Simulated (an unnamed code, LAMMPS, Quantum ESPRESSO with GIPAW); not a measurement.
# From 17O NMR to local structure in P4AlNa3Li3F9O10

The model is a fluorophosphate glass of 30 atoms, P4AlNa3Li3F9O10, relaxed by DFT. Its 17O parameters were calculated by GIPAW (PBE, shifts against liquid water), field gradients by PAW.

| line | δ_iso (ppm) | span on the shift scale (ppm) | \|C_Q\| (MHz) | η_Q |
| --- | --- | --- | --- | --- |
| 1 | 143.0 | 113.3 | 7.64 | 0.41 |
| 2 | 125.1 | 118.0 | 9.68 | 0.06 |
| 3 | 122.3 | 117.1 | 9.12 | 0.28 |
| 4 | 120.9 | 76.7 | 7.88 | 0.69 |
| 5 | 105.5 | 102.1 | 6.58 | 0.76 |
| 6 | 89.0 | 73.4 | 6.42 | 0.30 |
| 7 | 84.5 | 68.0 | 5.29 | 0.14 |
| 8 | 80.0 | 74.3 | 5.39 | 0.30 |
| 9 | 78.7 | 74.8 | 6.21 | 0.12 |
| 10 | 78.1 | 73.5 | 6.35 | 0.40 |

Q: Sort the O atoms by their surroundings.

In the model: bridging P-O-P: lines 1, 2, 3, 4; non-bridging P-O: lines 5, 7, 8; bridging Al-O-P: lines 6, 9, 10. Some classes lie closer than the error of the calculation, or overlap, so these parameters alone don't settle every line.

| atom | surroundings | further | mean bond (Å) | bridge angle (°) | δ_iso (ppm) |
| --- | --- | --- | --- | --- | --- |
| O25 | bridging P-O-P | - | 1.696 | 125 | 143.0 |
| O23 | bridging P-O-P | - | 1.624 | 141 | 125.1 |
| O21 | bridging P-O-P | - | 1.615 | 130 | 122.3 |
| O28 | bridging P-O-P | near 1 Na | 1.631 | 122 | 120.9 |
| O22 | non-bridging P-O | near 1 Li, 1 Na | 1.506 | - | 105.5 |
| O26 | bridging Al-O-P | - | 1.714 | 138 | 89.0 |
| O27 | non-bridging P-O | near 2 Na | 1.490 | - | 84.5 |
| O29 | non-bridging P-O | near 2 Na | 1.485 | - | 80.0 |
| O30 | bridging Al-O-P | near 1 Na | 1.732 | 129 | 78.7 |
| O24 | bridging Al-O-P | near 1 Li | 1.725 | 135 | 78.1 |

Non-bridging oxygens have smaller couplings than bridging ones (mean P_Q 6.0 against 7.8 MHz), as their bonds to the modifiers are more ionic. A cell this small, quenched at 10 K/ps, samples local units but gives no reliable shares of them. In tests on four oxide crystals this set-up gave field gradients 4 to 9 % above those of a second PAW code at oxygen, and 6 % below at Al in corundum. The k mesh (2×2×2, shifted) is coarse and was not converged for this cell. The reference line of 17O has a scatter of 5.0 ppm.

Wall times in the study that this comes from, which may hold more runs than are used here (PBE, Na3Li3AlP4O10F9, 30 atoms, k-mesh 2×2×2), on shared hosts:

| program | run | cutoff | hardware | wall time |
| --- | --- | --- | --- | --- |
| unnamed code | SCF and fields at the nuclei | 420 eV | 4 threads of Arm Neoverse V1 | 15 s |

Each time is that of one step. Some steps read the files of earlier runs, which need not all be listed here.

[Hosts, paths, dates, database ids (printed as entryN), source tags and the programs' standing remarks are cut or masked in the printed files.]

[Where a shifted k mesh is named, it is that of the shielding runs; field gradients and relaxations by the unnamed code can have run on the unshifted mesh.]

[This study's Quantum ESPRESSO runs used a patched development version (8.0dev).]
